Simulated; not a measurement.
## 1T-BiSI bilayer (AA) in a perpendicular field

What dipole does a perpendicular field induce in the 1T-BiSI bilayer (AA), and does the gap follow? A positive field points along +c.

Program: an electronic-structure code. Level of theory: plane-wave DFT, PBEsol-D3(BJ), built-in PAW, in the first sound run; inputs show where later runs differ. Results are calculated unless marked as measured.

Most raw output is cut from this account.

## 1. The structure

The cell holds 6 atoms: 2 I, 2 Bi and 2 S. Its edges and angles: a = 4.237 Å, b = 4.237 Å, c = 49.193 Å, α = 90.0°, β = 90.0°, γ = 120.0°. Regions: layer 1: 1T-BiSI, 3 atoms (1 I, 1 Bi and 1 S); layer 2: 1T-BiSI, 3 atoms (1 I, 1 Bi and 1 S). Vacuum lies along c.

## 2. Relaxation

The starting cell is a guess, so the in-plane lattice and the atoms are relaxed first, with the slab cut off from its images along the normal.

Contents of input.yaml:

```yaml
crystal:
  lattice:
    - [4.237, 0.0, 0.0]
    - [-2.1185, 3.6693496358, 0.0]
    - [0.0, 0.0, 49.1925760177]
  atoms:
    - { symbol: I, position: [0.6666666667, 0.3333333333, 0.4075818268] }
    - { symbol: Bi, position: [0.0, 0.0, 0.4451721563] }
    - { symbol: S, position: [0.3333333333, 0.6666666667, 0.4679829737] }
    - { symbol: I, position: [0.6666666667, 0.3333333333, 0.5320170263] }
    - { symbol: Bi, position: [0.0, 0.0, 0.5696073558] }
    - { symbol: S, position: [0.3333333333, 0.6666666667, 0.5924181732] }
  periodic: [true, true, false]
kpoints:
  mp_grid: { grid: [12, 12, 1] }
hamiltonian:
  xc: pbesol
  dispersion: d3bj
scf:
  occupations: { method: fermi_dirac, width: 0.05 }
  convergence: { dr2_threshold: 1.0e-09 }
relax:
  f_tol: 0.004
  max_steps: 90
  cell: {}
output:
  write_potential: true
  write_density: true
  volumetric_format: npy
```

On the command line:

```console
$ dft run input.yaml --threads 4 --pin off --max-ram 6144MiB --backend cpu --events-out ev --progress --plain --runs-dir out
```

Elapsed: 67 s, on 4 threads of Intel Xeon 6975P-C (Granite Rapids), shared host; peak memory 1.5 GiB; 4.3 min of CPU time.

Relaxation path:

| step | energy less that of the first step (eV) | largest force component (eV/Å) | volume (Å³) |
| --- | --- | --- | --- |
| 1 | 0.0000 | 1.4268 | 764.80 |
| 2 | -0.4269 | 0.2749 | 762.48 |
| 3 | -0.5578 | 0.1288 | 724.57 |
| 4 | -0.5709 | 0.0332 | 717.69 |
| 5 | -0.5818 | 0.0292 | 700.43 |
| 6 | -0.5819 | 0.0013 | 701.89 |
| 7* | -0.5797 | 0.0010 | 701.89 |

Relaxation steps marked * repeat the geometry before them on a plane-wave basis chosen anew for their cell, so energy and pressure can jump there.

Forces are held to the 6 operations that the run works with; a distortion that breaks them can't arise in this run.

| cell as run | before | after | change |
| --- | --- | --- | --- |
| a (Å) | 4.237 | 4.059 | -4.2 % |
| b (Å) | 4.237 | 4.059 | -4.2 % |

The atoms that moved most (Å, along periodic axes as changes of fractional coordinates times the final cell, across vacuum about the mean position):

| atom | dx | dy | dz | length |
| --- | --- | --- | --- | --- |
| I1 | 0.000 | 0.000 | -0.380 | 0.380 |
| S6 | 0.000 | 0.000 | 0.354 | 0.354 |
| I4 | 0.000 | 0.000 | -0.211 | 0.211 |
| S3 | 0.000 | 0.000 | 0.189 | 0.189 |
| Bi5 | 0.000 | 0.000 | 0.107 | 0.107 |
| Bi2 | 0.000 | 0.000 | -0.060 | 0.060 |

The relaxed structure:

```xyz
6
Lattice="4.0590 0.0000 0.0000 -2.0295 3.5152 0.0000 0.0000 0.0000 49.1926" Properties=species:S:1:pos:R:3
I     2.0295    1.1717   19.6700
Bi    0.0000    0.0000   21.8396
S     0.0000    2.3435   23.2108
I     2.0295    1.1717   25.9607
Bi    0.0000    0.0000   28.1273
S     0.0000    2.3435   29.4964
```

The lattice constant a goes from 4.237 to 4.059 Å.

## 3. Single point, field 0, start network

A sawtooth potential applies the field, turning back in the middle of the vacuum. With the dipole correction the typed value is the field outside the slab. The induced dipole is small, so the SCF threshold is tight.

The cell differs from the one that the last finished run ended in (c 49.193 → 27.826 Å).

Contents of input.yaml:

```yaml
crystal:
  lattice:
    - [4.0590101373, 0.0, 0.0]
    - [-2.0295050686, 3.5152058931, 0.0]
    - [0.0, 0.0, 27.8263941135]
  atoms:
    - { symbol: I, position: [0.6666666667, 0.3333333333, 0.3234339298] }
    - { symbol: Bi, position: [0.0, 0.0, 0.4013997244] }
    - { symbol: S, position: [0.3333333333, 0.6666666667, 0.4506772613] }
    - { symbol: I, position: [0.6666666667, 0.3333333333, 0.5495009064] }
    - { symbol: Bi, position: [0.0, 0.0, 0.627362794] }
    - { symbol: S, position: [0.3333333333, 0.6666666667, 0.6765660702] }
kpoints:
  mp_grid: { grid: [12, 12, 1] }
  band_path:
    path: [[0, 0, 0], [0.5, 0, 0], [0.33333333, 0.33333333, 0], [0, 0, 0]]
    npoints: 16
hamiltonian:
  xc: pbesol
  dispersion: d3bj
scf:
  occupations: { method: fermi_dirac, width: 0.02585 }
  convergence: { dr2_threshold: 1.0e-10 }
efield:
  axis: 3
  dipole_correction: true
  ramp_position: 0.97
  ramp_width: 0.06
  amplitude: 0
output:
  dos: { projected: true, e_range: [-6, 5] }
  bader: true
  write_potential: true
  write_density: true
  volumetric_format: npy
  elf: true
```

The job ended after 17 s (4 threads; peak memory 1.2 GiB).

This step gave:

* gap on the k-mesh: 1.652 eV
* dipole along the normal: -0.06176 e·Å
* gap along the path: 1.639 eV
* smallest direct gap along the path: 1.862 eV
* step between the vacuum levels: 0.7833 eV
* ionisation energy, upper face: 6.434 eV
* electron affinity, upper face: 4.794 eV
* ionisation energy, lower face: 5.650 eV
* gap, the smaller of path and mesh: 1.639 eV

Running mean over a fixed 2.8 Å (it still follows the layers) of the planar mean; the ramp of the sawtooth is left out. Table of electron's electrostatic potential energy less the Fermi level by z:

z (Å), electron's electrostatic potential energy less the Fermi level (eV) and a bar from the least value:
```
      3.5       4.80 ############################
      4.0       4.80 ############################
      4.5       4.80 ############################
      5.0       4.79 ############################
      5.5       4.79 ############################
      6.0       4.75 ############################
      6.5       4.57 ############################
      7.0       3.84 ##########################
      7.5       2.67 #######################
      8.0       1.49 #####################
      8.5       0.25 ##################
      9.0      -0.77 ###############
      9.5      -2.56 ###########
     10.0      -4.77 ######
     10.5      -6.27 ###
     11.0      -6.95 #
     11.5      -7.43 
     12.0      -6.86 #
     12.5      -4.21 #######
     13.0      -1.41 ##############
     13.5      -0.17 #################
     14.0       0.51 ##################
     14.5       0.63 ###################
     15.0      -0.01 #################
     15.5      -1.15 ##############
     16.0      -3.27 ##########
     16.5      -5.27 #####
     17.0      -6.33 ###
     17.5      -6.86 #
     18.0      -7.12 #
     18.5      -5.54 ####
     19.0      -2.36 ############
     19.5       0.44 ##################
     20.0       2.50 #######################
     20.5       4.22 ###########################
     21.0       5.25 #############################
     21.5       5.51 ##############################
     22.0       5.56 ##############################
     22.5       5.58 ##############################
     23.0       5.58 ##############################
     23.5       5.58 ##############################
     24.0       5.58 ##############################
     24.5       5.58 ##############################
```

The density of states has structure finer than the step of the table below, so its rows give means over 0.2 eV, whole bins alone (the curve runs from -6 to 2.77 eV). Peaks (eV: height): -2.83: 9.90, -2.28: 9.01, -1.97: 20.1, -0.87: 15.0, 1.80: 8.85, 2.52: 16.8, 2.60: 14.5.

Density of states against energy, zero at the Fermi level of the run, which the smearing sets inside the gap; means over each step:

energy (eV), density of states (states/eV a cell) and a bar:
```
     -5.8        0.0 
     -5.6        0.0 
     -5.4        2.7 #######
     -5.2        2.4 ######
     -5.0        2.7 #######
     -4.8        4.7 #############
     -4.6        4.0 ###########
     -4.4        4.6 #############
     -4.2        5.3 ##############
     -4.0        4.8 #############
     -3.8        4.5 ############
     -3.6        5.7 ################
     -3.4        6.1 #################
     -3.2        3.8 ##########
     -3.0        4.3 ############
     -2.8        6.5 ##################
     -2.6        6.6 ##################
     -2.4        4.3 ############
     -2.2        6.4 #################
     -2.0       10.2 ############################
     -1.8        5.8 ################
     -1.6        6.2 #################
     -1.4        6.8 ###################
     -1.2        6.1 #################
     -1.0        3.7 ##########
     -0.8        2.6 #######
     -0.6        0.0 
     -0.4        0.0 
     -0.2        0.0 
      0.0        0.0 
      0.2        0.0 
      0.4        0.0 
      0.6        0.0 
      0.8        0.1 
      1.0        0.6 ##
      1.2        2.4 #######
      1.4        3.2 #########
      1.6        2.5 #######
      1.8        5.8 ################
      2.0        4.8 #############
      2.2        5.9 ################
      2.4        5.4 ###############
      2.6       11.0 ##############################
```

Projected DOS per atom over height of the atomic layer and energy from the Fermi level. Layers: I Bi S I Bi S from below.

Ten even steps from '_' (0.00 states/eV) to '@' (2.50 states/eV), each cell a mean:
```
::@@==..##--
..##--__++..
..**::..++..
..==..__::__
__..________
____________
____________
____________
____________
..__::==..++
++..==@@..++
%%__==%%__==
##..==**__++
##__==--..++
++..==::..==
--::--==--==
--::==--::::
----------::
::----::::::
..::::::::..
..::::______
____________
```
Columns: height of the atomic layer (Å) from 9 to 18.8 (not evenly spaced); rows upwards: energy from the Fermi level (eV) from -5.96 to 2.77.

The electronic bands at the labelled points (eV, zero at the Fermi level of the run, which the smearing sets inside the gap):

| point | band 35 | band 36 | band 37 | band 38 | band 39 | band 40 | band 41 | band 42 |
| --- | --- | --- | --- | --- | --- | --- | --- | --- |
| Γ | -1.45 | -1.20 | -1.20 | -1.11 | 0.79 | 1.29 | 1.68 | 1.68 |
| halfway | -1.73 | -1.51 | -1.40 | -1.01 | 1.15 | 1.73 | 2.34 | 2.47 |
| M | -2.12 | -2.00 | -1.62 | -1.43 | 1.19 | 1.78 | 2.48 | 2.61 |
| halfway | -2.31 | -2.03 | -1.44 | -1.31 | 1.92 | 2.09 | 2.55 | 2.63 |
| K | -2.01 | -1.99 | -1.84 | -1.18 | 2.19 | 2.22 | 2.88 | 2.97 |
| halfway | -1.95 | -1.66 | -1.19 | -0.91 | 1.66 | 1.95 | 2.14 | 2.39 |
| Γ | -1.45 | -1.20 | -1.20 | -1.11 | 0.79 | 1.29 | 1.68 | 1.68 |

Valence density in the ca plane at fractional y = 0.000, with atoms of Bi within 0.2 Å of it. It is the smooth field of the valence electrons, not physical close to the nuclei.

Ten steps, logarithmic in the rise over the least value, from '0' (0.0 e/Å³) to '9' (7.5 e/Å³), each cell a mean:
```
00000000000000000000123689974210000001135899
00000000000000000011123578753210000111124678
00000000000000000112222345432211001122222344
00000000000000001223322222222221111233222222
00000000000000001233332111223322112333322111
00000000000000001233332111223322112333321111
00000000000000001233322112222221112233322122
00000000000000001122222233332211011222222333
00000000000000000111122456643210000111223566
00000000000000000001113689864210000011124789
00000000000000000000123799984210000001135899
```
Columns run along c (16.0 Å, from fractional 0.07 to 0.65 of the cell), rows up along a (4.1 Å). Atoms in or near the plane, at fractional coordinates: Bi at (0.40, 0.00), Bi at (0.63, 0.00).

ELF in the ca plane at fractional y = 0.000, with atoms of Bi within 0.2 Å of it. It is the smooth field of the valence electrons, not physical close to the nuclei.

Ten even steps from '0' (0.00) to '9' (0.76), each cell a mean:
```
00000000000000002453115521000000013541135310
00000000000012222355445321000012223555454311
00000000001356664345544333100256643345543343
00000000013689997422334576411489985323335677
00000000125899999621135888511699997411247898
00000000125899999621136898511699998411257999
00000000024799998521234787411599996322246888
00000000012578875334443455200378864334434555
00000000000134432345554322100134432455554322
00000000000001112454235421000001113553245310
00000000000000002552314531000000014542325410
```
Columns run along c (16.0 Å, from fractional 0.14 to 0.71 of the cell), rows up along a (4.1 Å). Atoms in or near the plane, at fractional coordinates: Bi at (0.40, 0.00), Bi at (0.63, 0.00).

Electrostatic potential energy in the ca plane at fractional y = 0.000, with atoms of Bi within 0.2 Å of it. With pseudopotentials it is smooth inside the atoms' cores, unlike the true potential.

Ten even steps from '0' (-73 eV) to '9' (6 eV), each cell a mean:
```
99999999999999999999998400027999999999986100
99999999999999999999998741268999999999998522
99999999999999999999999877789999999999999877
99999999999999999999999999999999999999999999
99999999999999999998999999999999999988999999
99999999999999999998899999999999999988999999
99999999999999999999999999999999999999999999
99999999999999999999999988889999999999999888
99999999999999999999999864578999999999998755
99999999999999999999998610047999999999997300
99999999999999999999998400017899999999986100
```
Columns run along c (16.0 Å, from fractional 0.07 to 0.65 of the cell; values clipped at the 3rd and 97th percentile), rows up along a (4.1 Å). Atoms in or near the plane, at fractional coordinates: Bi at (0.40, 0.00), Bi at (0.63, 0.00).

The gap is 1.64 eV, with the valence edge 6.43 eV and the conduction edge 4.79 eV under the upper vacuum level. Spin-orbit coupling, left out in this run, matters for the bands of elements this heavy.

## 4. Atoms held, field 0.1 V/Å

input.yaml: that of step 3 with these lines changed.

```diff
@@ -26,8 +26,6 @@
   dipole_correction: true
-  ramp_position: 0.97
-  ramp_width: 0.06
-  amplitude: 0
+  ramp_position: 0.9551
+  ramp_width: 0.0776
+  amplitude: 0.1
 output:
-  dos: { projected: true, e_range: [-6, 5] }
-  bader: true
   write_potential: true
@@ -35,2 +33 @@
   volumetric_format: npy
-  elf: true
```

It took 10 s on 4 threads; peak memory 1 GiB.

The dipole is 0.0255 e·Å, 0.0872 e·Å from its value without field, and the gap 1.557 eV.

## 5. Single point, field -0.1 V/Å

input.yaml: that of step 4 with these lines changed.

```diff
@@ -28,3 +28,3 @@
   ramp_width: 0.0776
-  amplitude: 0.1
+  amplitude: -0.1
 output:
```

Run time: 10 s. Hardware: 4 threads; peak memory 1 GiB.

The dipole is -0.149 e·Å, -0.0872 e·Å from its value without field, and the gap 1.720 eV.

## 6. Atoms held, field 0.5 V/Å

input.yaml: that of step 5 with these lines changed.

```diff
@@ -26,5 +26,5 @@
   dipole_correction: true
-  ramp_position: 0.9551
-  ramp_width: 0.0776
-  amplitude: -0.1
+  ramp_position: 0.8964
+  ramp_width: 0.195
+  amplitude: 0.5
 output:
```

The job ended after 11 s (4 threads; peak memory 1 GiB; 42 s of CPU time).

The dipole is 0.375 e·Å, 0.437 e·Å from its value without field, and the gap 1.224 eV.

## 7. Atoms held, field -0.3 V/Å

input.yaml: that of step 6 with these lines changed.

```diff
@@ -26,6 +26,8 @@
   dipole_correction: true
-  ramp_position: 0.8964
-  ramp_width: 0.195
-  amplitude: 0.5
+  ramp_position: 0.9525
+  ramp_width: 0.0828
+  amplitude: -0.3
 output:
+  dos: { projected: true, e_range: [-6, 5] }
+  bader: true
   write_potential: true
@@ -33 +35,2 @@
   volumetric_format: npy
+  elf: true
```

It took 17 s on 4 threads; peak memory 1.1 GiB; 68 s of CPU time.

The dipole is -0.323 e·Å, -0.262 e·Å from its value without field, and the gap 1.808 eV.

## 8. Response, atoms held

This step: plane-wave DFT, PBEsol-D3(BJ), built-in PAW; response to a field along the normal, atoms held.

The dipoles give the slope, and the difference of two potentials shows where the field is screened.

This step gave:

| Item | Value |
| --- | --- |
| equivalent conductor thickness p/(ε₀AE) | 11.06 Å |
| distance between the outer atoms | 9.826 Å |

The dipole of the cell by applied field:

| applied field (V/Å) | dipole of the cell (e·Å) |
| --- | --- |
| -0.300 | -0.323 |
| -0.100 | -0.149 |
| 0.000 | -0.0618 |
| 0.100 | 0.0255 |
| 0.500 | 0.375 |

Local field over the applied field, running mean. From the potentials at -0.1 and 0.1 V/Å; running mean over 2.5 Å. Local field over applied field against z:

z (Å), local field over applied field and a bar:
```
      4.5      0.999 ##############################
      5.0      0.996 ##############################
      5.5      0.987 ##############################
      6.0      0.962 #############################
      6.5      0.901 ###########################
      7.0      0.781 #######################
      7.5      0.616 ##################
      8.0      0.435 ############
      8.5      0.266 #######
      9.0      0.136 ###
      9.5      0.071 #
     10.0      0.051 
     10.5      0.044 
     11.0      0.043 
     11.5      0.054 
     12.0      0.081 #
     12.5      0.135 ###
     13.0      0.200 #####
     13.5      0.236 ######
     14.0      0.233 ######
     14.5      0.198 #####
     15.0      0.137 ###
     15.5      0.080 #
     16.0      0.053 
     16.5      0.045 
     17.0      0.040 
     17.5      0.046 
     18.0      0.070 #
     18.5      0.130 ###
     19.0      0.252 #######
     19.5      0.422 ############
     20.0      0.600 ##################
     20.5      0.761 #######################
     21.0      0.886 ##########################
     21.5      0.955 #############################
     22.0      0.985 ##############################
     22.5      0.995 ##############################
     23.0      0.998 ##############################
     23.5      1.000 ##############################
```

Electrons, planar mean, per unit field. Table of induced electron density by z:

| z (Å) | induced electron density (e/Å³ per V/Å) |
| --- | --- |
| 4.5 | 4.9e-6 |
| 5.0 | 1.7e-5 |
| 5.5 | 5.4e-5 |
| 6.0 | 1.7e-4 |
| 6.5 | 5.0e-4 |
| 7.0 | 0.00133 |
| 7.5 | 0.00282 |
| 8.0 | 0.00351 |
| 8.5 | 0.00165 |
| 9.0 | 6.7e-4 |
| 9.5 | 1.1e-4 |
| 10.0 | -4.9e-4 |
| 10.5 | -1.6e-4 |
| 11.0 | 3.9e-4 |
| 11.5 | 5.0e-4 |
| 12.0 | -6.4e-4 |
| 12.5 | -9.6e-4 |
| 13.0 | -0.00151 |
| 13.5 | -0.00110 |
| 14.0 | 9.8e-4 |
| 14.5 | 0.00177 |
| 15.0 | 0.00106 |
| 15.5 | 7.1e-5 |
| 16.0 | -9.9e-5 |
| 16.5 | -4.3e-4 |
| 17.0 | 4.5e-5 |
| 17.5 | 6.5e-4 |
| 18.0 | 4.0e-5 |
| 18.5 | -0.00114 |
| 19.0 | -0.00143 |
| 19.5 | -0.00300 |
| 20.0 | -0.00297 |
| 20.5 | -0.00153 |
| 21.0 | -5.9e-4 |
| 21.5 | -2.0e-4 |
| 22.0 | -6.7e-5 |
| 22.5 | -2.1e-5 |
| 23.0 | -6.2e-6 |
| 23.5 | -1.8e-6 |

The smaller of the gaps on the path and on the k-mesh, counted as 0 under 0.03 eV. The gap by applied field:

| applied field (V/Å) | gap (eV) |
| --- | --- |
| -0.300 | 1.81 |
| -0.100 | 1.72 |
| 0.000 | 1.64 |
| 0.100 | 1.56 |
| 0.500 | 1.22 |

By hand: between -0.1 and 0.1 V/Å the dipole changes by 0.1744 e·Å, a slope of 0.8722 e·Å²/V. A perfect conductor of thickness t has p = ε₀AEt, so t = 180.95 × 0.8722 / 14.268 = 11.06 Å (e/ε₀ = 180.95 V·Å, A in Å²).

The induced dipole is that of a conductor 11.06 Å thick.

(Continued in part 2 of 2.)

[Logs are printed without paths, hosts, clocks, repeated set-up lines and the standing remarks that a program may print on its own settings, such as how far it seeks lower states.]

[Hosts, paths, dates, database ids (printed as entryN), source tags and the programs' standing remarks are cut or masked in the printed files.]

[Maps of the electrostatic potential energy from the program leave out the sawtooth potential of an applied field or a dipole correction, so their vacuum need not be flat; planar profiles and work functions include it.]

[The density of states shown here was stored with 400 of the rows of the run's finer table, so its peaks can read low, often by over a quarter, or be missed, and its means over a window can be off by a tenth or more.]
